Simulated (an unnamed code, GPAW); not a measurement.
# Sc/Cu(100): simulated STM images, part 2 of 4

What would a tunnelling microscope show on Sc/Cu(100)?

GPAW 26.7.0 and the unnamed code; unnamed-code plane waves; slab in vacuum with a dipole correction, relaxation (the session's first sound run).

So far, lower work function (eV): step 2 (relaxation) 4.51.

### Step 3. The slab's potential

With the geometry fixed, the planar mean of the potential gives the vacuum level on each side.

This step: GPAW, PAW setups; slab in vacuum (GPAW 26.7.0).

run.py reads:

```python
import json
import numpy as np
from ase import Atoms
from ase.dft.stm import STM
from gpaw import GPAW, PW

slab = Atoms(
    ['Cu', 'Cu', 'Cu', 'Cu', 'Cu', 'Cu', 'Cu', 'Cu', 'Cu', 'Cu', 'Cu', 'Cu', 'Cu', 'Cu', 'Cu', 'Cu', 'Sc', 'Sc'],
    positions=[
        [1.27633, 1.27633, 8.00000],
        [0.00000, 0.00000, 9.80500],
        [1.27633, 1.27633, 11.61000],
        [-0.00000, -0.00000, 13.24608],
        [1.27633, 3.82898, 8.00000],
        [0.00000, 2.55266, 9.80500],
        [1.27633, 3.82898, 11.61000],
        [0.00000, 2.55266, 14.13321],
        [3.82898, 1.27633, 8.00000],
        [2.55266, 0.00000, 9.80500],
        [3.82898, 1.27633, 11.61000],
        [2.55266, -0.00000, 14.13321],
        [3.82898, 3.82898, 8.00000],
        [2.55266, 2.55266, 9.80500],
        [3.82898, 3.82898, 11.61000],
        [2.55266, 2.55266, 13.24608],
        [-0.00000, -0.00000, 15.64290],
        [2.55266, 2.55266, 15.64290]],
    cell=[[5.10531, 0.0, 0.0], [0.0, 5.10531, 0.0], [0.0, 0.0, 24.586]],
    pbc=[True, True, False])

slab.calc = GPAW(mode=PW(400), xc='PBE', kpts={'size': (6, 6, 1), 'gamma': True},
                 occupations={'name': 'fermi-dirac', 'width': 0.1}, nbands='140%',
                 convergence={'density': 1e-05}, maxiter=200,
                 poissonsolver={'dipolelayer': 'xy'},
                 symmetry={'tolerance': 1e-3}, txt='slab.txt')
result = {}
energy = slab.get_potential_energy()
fermi = slab.calc.get_fermi_level()
v = slab.calc.get_electrostatic_potential().mean((0, 1)) - fermi
n = slab.calc.get_pseudo_density().mean((0, 1))
L = slab.cell[2, 2]
z = np.arange(len(v)) * L / len(v)
low, high = slab.positions[:, 2].min(), slab.positions[:, 2].max()
below, above = np.interp([low - 5.8, high + 5.8], z, v)
slopes = [np.interp(x, z, np.gradient(v, z)) for x in (low - 5.8, high + 5.8)]
eps = np.array([[slab.calc.get_eigenvalues(k, s) for k in range(len(slab.calc.get_ibz_k_points()))]
                for s in range(slab.calc.get_number_of_spins())]) - fermi
top, bottom = eps[eps < 0].max(), eps[eps > 0].min()
dipole = slab.get_dipole_moment()[2]
print(f'energy {energy:.4f} eV, Fermi level {fermi:.4f} eV, dipole {dipole:.5f} e A')
print(f'potential 5.8 A off the faces, from the Fermi level: lower {below:.4f} eV, upper {above:.4f} eV')
print(f'slope of the potential there: lower {slopes[0]:.5f}, upper {slopes[1]:.5f} eV/A')
print(f'nearest levels on the mesh: {top:.4f} and {bottom:.4f} eV')
print('magnetic moment', round(slab.get_magnetic_moment(), 3))
result.update(energy=energy, fermi=fermi, dipole=dipole, below=below, above=above, slopes=slopes, edges=[top, bottom],
              z=z.tolist(), v=v.tolist(), n=n.tolist(), positions=slab.positions.tolist(),
              forces=slab.get_forces(apply_constraint=False).tolist(), moments=slab.get_magnetic_moments().tolist())

# Images need the states of the whole zone, up to time reversal
slab.calc = slab.calc.fixed_density(symmetry={'point_group': False}, txt='states.txt',
                                    convergence={'bands': 'CBM+1.8'})
stm = STM(slab)
result['stm'] = []
for bias in [-2.0, -1.0, 1.5]:
    height = high + 4.0
    current = stm.get_averaged_current(bias, height)
    x, y, h = stm.scan(bias, current)
    i, f = divmod(height / L * stm.ldos.shape[2], 1)
    I = abs((1 - f) * stm.ldos[:, :, int(i)] + f * stm.ldos[:, :, int(i) + 1])
    print(f'bias {bias} V: mean current at 4.0 A {current:.4e}, corrugation {np.ptp(h):.4f} A')
    result['stm'].append(dict(bias=bias, current=current, h=(h - high).tolist(), I=I.tolist()))
json.dump(result, open('result.json', 'w'))
```

Command:

```console
$ OMP_NUM_THREADS=1 OPENBLAS_NUM_THREADS=1 python run.py
```

What it wrote:

```text
energy -60.6571 eV, Fermi level 0.5276 eV, dipole 0.18550 e A
potential 5.8 A off the faces, from the Fermi level: lower 4.4918 eV, upper 3.2029 eV
slope of the potential there: lower -0.00012, upper 0.00112 eV/A
nearest levels on the mesh: -0.0125 and 0.0142 eV
magnetic moment 0.0
bias -2.0 V: mean current at 4.0 A 1.1889e-04, corrugation 0.0491 A
bias -1.0 V: mean current at 4.0 A 1.0378e-04, corrugation 0.0609 A
bias 1.5 V: mean current at 4.0 A 5.8380e-04, corrugation 0.1934 A
```

This step gave:

* dipole along the normal: 0.1855 e·Å
* levels nearest the Fermi level on the mesh: -0.01250, 0.01417 eV from the Fermi level
* upper work function: 3.203 eV
* lower work function: 4.492 eV
* corrugation -2: 0.04911 Å
* corrugation -1: 0.06086 Å
* corrugation 1.5: 0.1934 Å

The electrostatic potential energy of an electron (without an applied field's), less the Fermi level, planar mean oscillates, so the rows of the table below give means over windows of 1 Å about each position, cut where the curve ends. Its maxima inside the range that stand out by 2 % of the span (Å: eV): 1.3: 4.49, 8.9: -1.57, 10.8: -1.67, 12.5: -1.43, 13.7: -7.14, 14.8: -3.00. Its minima: 8.0: -15.9, 9.8: -16.1, 11.6: -16.0, 13.3: -7.88, 14.0: -8.04, 15.7: -10.3.

Electrostatic potential energy of an electron (without an applied field's), less the Fermi level, planar mean against z; means over each step:

z (Å), electrostatic potential energy of an electron (without an applied field's), less the Fermi level, planar mean (eV) and a bar from the least value:
```
        0        4.3 ##############################
        1        4.5 ##############################
        2        4.5 ##############################
        3        4.5 ##############################
        4        4.5 ##############################
        5        4.5 ##############################
        6        4.2 #############################
        7        0.8 #######################
        8      -11.7 
        9       -4.2 ##############
       10      -11.2 #
       11       -6.0 ###########
       12       -9.0 #####
       13       -5.0 ############
       14       -7.2 ########
       15       -5.1 ############
       16       -6.6 #########
       17        1.1 ########################
       18        2.8 ###########################
       19        3.1 ############################
       20        3.2 ############################
       21        3.2 ############################
       22        3.2 ############################
       23        3.2 ############################
       24        3.3 ############################
```

The pseudo valence density, planar mean oscillates, so the rows of the table below give means over windows of 1 Å about each position, cut where the curve ends. Its maxima inside the range that stand out by 2 % of the span (Å: e/Å³): 8.0: 2.12, 9.8: 2.11, 11.7: 2.05, 13.3: 1.12, 14.1: 1.17, 15.6: 0.861. Its minima: 8.8: 0.316, 10.7: 0.309, 12.5: 0.282, 13.7: 0.661, 15.0: 0.266.

Pseudo valence density, planar mean against z; means over each step:

| z (Å) | pseudo valence density, planar mean (e/Å³) |
| --- | --- |
| 4 | 6.4e-5 |
| 5 | 8.2e-4 |
| 6 | 0.0105 |
| 7 | 0.169 |
| 8 | 1.34 |
| 9 | 0.514 |
| 10 | 1.27 |
| 11 | 0.704 |
| 12 | 1.04 |
| 13 | 0.711 |
| 14 | 0.867 |
| 15 | 0.430 |
| 16 | 0.489 |
| 17 | 0.0381 |
| 18 | 0.00668 |
| 19 | 0.00112 |
| 20 | 1.7e-4 |

Tip height over the top atom over a1 and a2. Sample bias -2 V, constant current at the mean current 4.0 Å over the top atom.

Values in Å, 12 rows by 16 columns, each cell a mean:
```
3.977 3.977 3.983 3.992 4.003 4.010 4.017 4.021 4.022 4.020 4.015 4.008 3.998 3.990 3.980 3.977
3.984 3.984 3.988 3.994 4.002 4.007 4.013 4.014 4.014 4.014 4.011 4.006 3.999 3.992 3.986 3.984
3.996 3.998 3.998 3.999 4.000 4.002 4.003 4.003 4.003 4.004 4.003 4.001 4.000 3.998 3.998 3.997
4.009 4.009 4.007 4.004 3.999 3.995 3.992 3.991 3.990 3.991 3.993 3.996 4.001 4.005 4.008 4.009
4.018 4.018 4.014 4.008 3.999 3.991 3.982 3.979 3.979 3.979 3.985 3.993 4.003 4.009 4.016 4.018
4.024 4.021 4.015 4.008 3.998 3.989 3.980 3.976 3.976 3.977 3.983 3.991 4.002 4.010 4.017 4.022
4.022 4.020 4.015 4.008 3.998 3.990 3.980 3.977 3.977 3.977 3.983 3.992 4.003 4.010 4.017 4.021
4.014 4.014 4.011 4.006 3.998 3.993 3.986 3.984 3.984 3.984 3.988 3.994 4.002 4.007 4.013 4.014
4.003 4.004 4.002 4.001 4.000 3.998 3.998 3.997 3.996 3.998 3.998 3.999 4.000 4.002 4.003 4.003
3.990 3.991 3.993 3.996 4.001 4.005 4.008 4.009 4.009 4.009 4.007 4.004 3.999 3.995 3.992 3.991
3.979 3.979 3.985 3.993 4.002 4.009 4.016 4.018 4.018 4.018 4.014 4.008 3.999 3.991 3.982 3.979
3.976 3.977 3.983 3.991 4.002 4.010 4.017 4.022 4.024 4.021 4.015 4.008 3.997 3.989 3.980 3.976
```
Columns: a1 from 0 to 0.958; rows upwards: a2 from 0 to 0.958.

Local density of states summed over the bias window over a1 and a2. Sample bias -2 V, constant height 4.0 Å over the top atom.

Ten even steps from '_' (1.13 × 1e-4 arbitrary) to '@' (1.26 × 1e-4 arbitrary):
```
________::--==++####%%@@@@@@%%####++==--::______
________::--==++####%%%%%%%%%%####++==--::______
______..::--==++**##############**++==--::..____
::::::::::--==++****##########****++==--::::::::
----------======++++++++++++++++++======--------
================================================
++++++++++======------------------======++++++++
######****++==--::::::::::::::::::--==++****####
########**++==--::..__________..::--==++**######
%%%%%%####++==--::______________::--==++####%%%%
@@@@%%####++==--::______________::--==++####%%@@
@@@@%%####++==--::______________::--==++####%%@@
@@@@%%####++==--::______________::--==++####%%@@
%%%%%%####++==--::______________::--==++####%%%%
########**++==--::..__________..::--==++**######
######****++==--::::::::::::::::::--==++****####
++++++++++======------------------======++++++++
================================================
----------======++++++++++++++++++======--------
::::::::::--==++****##########****++==--::::::::
______..::--==++**##############**++==--::..____
________::--==++####%%%%%%%%%%####++==--::______
________::--==++####%%@@@@@@%%####++==--::______
________::--==++####%%@@@@@@%%####++==--::______
```
Columns: a1 from 0 to 0.958; rows upwards: a2 from 0 to 0.958.

Tip height over the top atom over a1 and a2. Sample bias -1 V, constant current at the mean current 4.0 Å over the top atom.

Ten even steps from '_' (3.969 Å) to '@' (4.030 Å):
```
______..::--==**##%%%%@@@@@@%%%%##**==--::..____
______..::==++**##%%%%%%@@%%%%%%##**++==::..____
......::--==++**####%%%%%%%%%%####**++==--::....
::::::----==++++**##############**++++==----::::
----========++++++**************++++++========--
====++++++++==++++++++======++++++++==++++++++==
********++++++========------========++++++******
########**++++==----::::::::::----==++++**######
%%%%%%####**++==--::..........::--==++**####%%%%
@@%%%%%%##**++==::..__________..::==++**##%%%%%%
@@@@%%%%##**==--::..__________..::--==**##%%%%@@
@@@@@@%%##**==--::..__________..::--==**##%%@@@@
@@@@%%%%##**==--::..__________..::--==**##%%%%@@
@@%%%%%%##**++==::..__________..::==++**##%%%%%%
%%%%%%####**++==--::..........::--==++**####%%%%
########**++++==----::::::::::----==++++**######
********++++++========------========++++++******
====++++++++==++++++++======++++++++==++++++++==
----========++++++**************++++++========--
::::::----==++++**##############**++++==----::::
......::--==++**####%%%%%%%%%%####**++==--::....
______..::==++**##%%%%%%@@%%%%%%##**++==::..____
______..::--==**##%%%%@@@@@@%%%%##**==--::..____
______..::--==**##%%@@@@@@@@@@%%##**==--::..____
```
Columns: a1 from 0 to 0.958; rows upwards: a2 from 0 to 0.958.

Local density of states summed over the bias window over a1 and a2. Sample bias -1 V, constant height 4.0 Å over the top atom.

Values in units of 1e-4 arbitrary, 12 rows by 16 columns, each cell a mean:
```
1.0 1.0 1.0 1.0 1.0 1.1 1.1 1.1 1.1 1.1 1.1 1.1 1.0 1.0 1.0 1.0
1.0 1.0 1.0 1.0 1.0 1.1 1.1 1.1 1.1 1.1 1.1 1.1 1.0 1.0 1.0 1.0
1.0 1.0 1.0 1.0 1.0 1.0 1.0 1.0 1.0 1.0 1.0 1.0 1.0 1.0 1.0 1.0
1.1 1.1 1.1 1.0 1.0 1.0 1.0 1.0 1.0 1.0 1.0 1.0 1.0 1.0 1.1 1.1
1.1 1.1 1.1 1.1 1.0 1.0 1.0 1.0 1.0 1.0 1.0 1.0 1.0 1.1 1.1 1.1
1.1 1.1 1.1 1.1 1.0 1.0 1.0 1.0 1.0 1.0 1.0 1.0 1.0 1.1 1.1 1.1
1.1 1.1 1.1 1.1 1.0 1.0 1.0 1.0 1.0 1.0 1.0 1.0 1.0 1.1 1.1 1.1
1.1 1.1 1.1 1.1 1.0 1.0 1.0 1.0 1.0 1.0 1.0 1.0 1.0 1.1 1.1 1.1
1.0 1.0 1.0 1.0 1.0 1.0 1.0 1.0 1.0 1.0 1.0 1.0 1.0 1.0 1.0 1.0
1.0 1.0 1.0 1.0 1.0 1.0 1.1 1.1 1.1 1.1 1.1 1.0 1.0 1.0 1.0 1.0
1.0 1.0 1.0 1.0 1.0 1.1 1.1 1.1 1.1 1.1 1.1 1.1 1.0 1.0 1.0 1.0
1.0 1.0 1.0 1.0 1.0 1.1 1.1 1.1 1.1 1.1 1.1 1.1 1.0 1.0 1.0 1.0
```
Columns: a1 from 0 to 0.958; rows upwards: a2 from 0 to 0.958.

Tip height over the top atom over a1 and a2. Sample bias 1.5 V, constant current at the mean current 4.0 Å over the top atom.

Ten even steps from '_' (3.89 Å) to '@' (4.08 Å):
```
@@@@@@%%##**++==--::__________::--==++**##%%@@@@
@@@@@@%%##**++==--::..______..::--==++**##%%@@@@
%%%%%%####**++++==--::::..::::--==++++**####%%%%
########****++++====----------====++++****######
************++++++++==========++++++++**********
++++++++++++++++++++++++++++++++++++++++++++++++
======++++++++**********************++++++++====
------====++++****##############****++++====----
..::::--==++++**####%%%%%%%%%%####**++++==--::::
____..::--==++**##%%@@@@@@@@@@%%##**++==--::..__
______::--==++**##%%@@@@@@@@@@%%##**++==--::____
______..--==++**##%%@@@@@@@@@@%%##**++==--..____
______::--==++**##%%@@@@@@@@@@%%##**++==--::____
____..::--==++**##%%@@@@@@@@@@%%##**++==--::..__
..::::--==++++**####%%%%%%%%%%####**++++==--::::
------====++++****##############****++++====----
======++++++++**********************++++++++====
++++++++++++++++++++++++++++++++++++++++++++++++
************++++++++==========++++++++**********
########****++++====----------====++++****######
%%%%%%####**++++==--::::..::::--==++++**####%%%%
@@@@@@%%##**++==--::..______..::--==++**##%%@@@@
@@@@@@%%##**++==--::__________::--==++**##%%@@@@
@@@@@@%%##**++==--..__________..--==++**##%%@@@@
```
Columns: a1 from 0 to 0.958; rows upwards: a2 from 0 to 0.958.

Local density of states summed over the bias window over a1 and a2. Sample bias 1.5 V, constant height 4.0 Å over the top atom.

Ten even steps from '0' (4.90 × 1e-4 arbitrary) to '9' (6.71 × 1e-4 arbitrary):
```
999876532100000123567899
998876543210001234567889
888776543221112234567788
777766544332223344566777
666665544443334444556666
455555555555455555555555
334444556666666665544443
223344566777777766544332
112234567788888776543221
001234567889998876543210
000123567899999876532100
000123467899999876432100
000123567899999876532100
001234567889998876543210
112234567788888776543221
223344566777777766544332
334444556666666665544443
455555555555455555555555
666665544443334444556666
777766544332223344566777
888776543221112234567788
998876543210001234567889
999876532100000123567899
999876432100000123467899
```
Columns: a1 from 0 to 0.958; rows upwards: a2 from 0 to 0.958.

Force by atom:

```
atom  x (eV/Å)  y (eV/Å)  z (eV/Å)   size
 Cu1     0.000     0.000     0.055  0.055
 Cu2     0.000     0.000    -0.160  0.160
 Cu3     0.000     0.000     0.060  0.060
 Cu4     0.000     0.000     0.027  0.027
 Cu5     0.000     0.000     0.055  0.055
 Cu6     0.000     0.000    -0.168  0.168
 Cu7     0.000     0.000     0.060  0.060
 Cu8     0.000     0.000     0.032  0.032
 Cu9     0.000     0.000     0.055  0.055
Cu10     0.000     0.000    -0.168  0.168
Cu11     0.000     0.000     0.060  0.060
Cu12     0.000     0.000     0.032  0.032
Cu13     0.000     0.000     0.055  0.055
Cu14     0.000     0.000    -0.160  0.160
Cu15     0.000     0.000     0.060  0.060
Cu16     0.000     0.000     0.027  0.027
Sc17     0.000     0.000     0.039  0.039
Sc18     0.000     0.000     0.039  0.039
```

The potential is flat to 0.001 eV/Å where it is read, so the vacuum is wide enough. The geometry is the other program's minimum; here the largest force on a free atom is 0.039 eV/Å.

(Part 2 of 4 ends here.)

[Logs are printed without paths, hosts, clocks, repeated set-up lines and the standing remarks that a program may print on its own settings, such as how far it seeks lower states.]

[Hosts, paths, dates, database ids (printed as entryN), source tags and the programs' standing remarks are cut or masked in the printed files.]
